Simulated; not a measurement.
Entries from a set of simulations; values are calculated unless marked as measured. Some values are withheld and marked by numbers in brackets.

### The perfect Nb wire along [111], 7 atoms a period

The cell holds 7 atoms: 7 Nb. Cell: a = 11.481 Å, b = 12.205 Å, c = 2.708 Å, α = 90.0°, β = 90.0°, γ = 90.0°. Vacuum lies along a and b. The structure's axis is c.

```yaml
method: DFT PBE, plane waves, PAW; relaxation of a wire's period; PAW set soft_1 (and 1 further level or step)
program: unnamed code
settings_of_one_run: cutoff 420 eV, 1×1×28 k-mesh, Fermi-Dirac occupations, smearing width 0.05 eV, PAW set soft 1
cost: 2 runs, 62 s in all on 4 threads of Arm Neoverse V1, shared host (the runs of this entry)
notes: Values taken over the cell’s volume include its vacuum.
cell_length_pbe: 2.708 Å
ballistic_conductance_by_band_crossings_a_lower_bound_pbe: [1]
```

### The perfect Nb wire along [100], 9 atoms a period

The cell holds 9 atoms: 9 Nb. Its edges and angles: a = 13.420 Å, b = 13.420 Å, c = 3.114 Å, α = 90.0°, β = 90.0°, γ = 90.0°. Vacuum lies along a and b. The structure's axis is c.

```yaml
method: DFT PBE, plane waves, PAW; relaxation of a wire's period; PAW set soft_1 (and 1 further level or step)
program: unnamed code
settings_of_one_run: cutoff 420 eV, 1×1×25 k-mesh, Fermi-Dirac occupations, smearing width 0.05 eV, PAW set soft 1
cost: 2 runs, 1.8 min in all on 4 threads of Arm Neoverse V1, shared host (the runs of this entry)
notes: Values taken over the cell’s volume include its vacuum.
cell_length_pbe: 3.114 Å
ballistic_conductance_by_band_crossings_a_lower_bound_pbe: [2]
```

**Question.** What are the withheld values?

[1] ballistic conductance by band crossings, a lower bound, PBE (Nb wire along [111], 7 atoms a period): 11 G₀. Under PBE the cell's length is 2.71 Å, and the bands cross the Fermi level 11 times between Γ and Z, which gives a perfect wire at least 11 G₀ (opposite crossings within one step of the path cancel in such a count).
[2] ballistic conductance by band crossings, a lower bound, PBE (Nb wire along [100], 9 atoms a period): 13 G₀. Under PBE the cell's length is 3.11 Å, and the bands cross the Fermi level 13 times between Γ and Z, which gives a perfect wire at least 13 G₀ (opposite crossings within one step of the path cancel in such a count).

[Logs are printed without paths, hosts, clocks, repeated set-up lines and the standing remarks that a program may print on its own settings, such as how far it seeks lower states.]

[Hosts, paths, dates, database ids (printed as entryN), source tags and the programs' standing remarks are cut or masked in the printed files.]
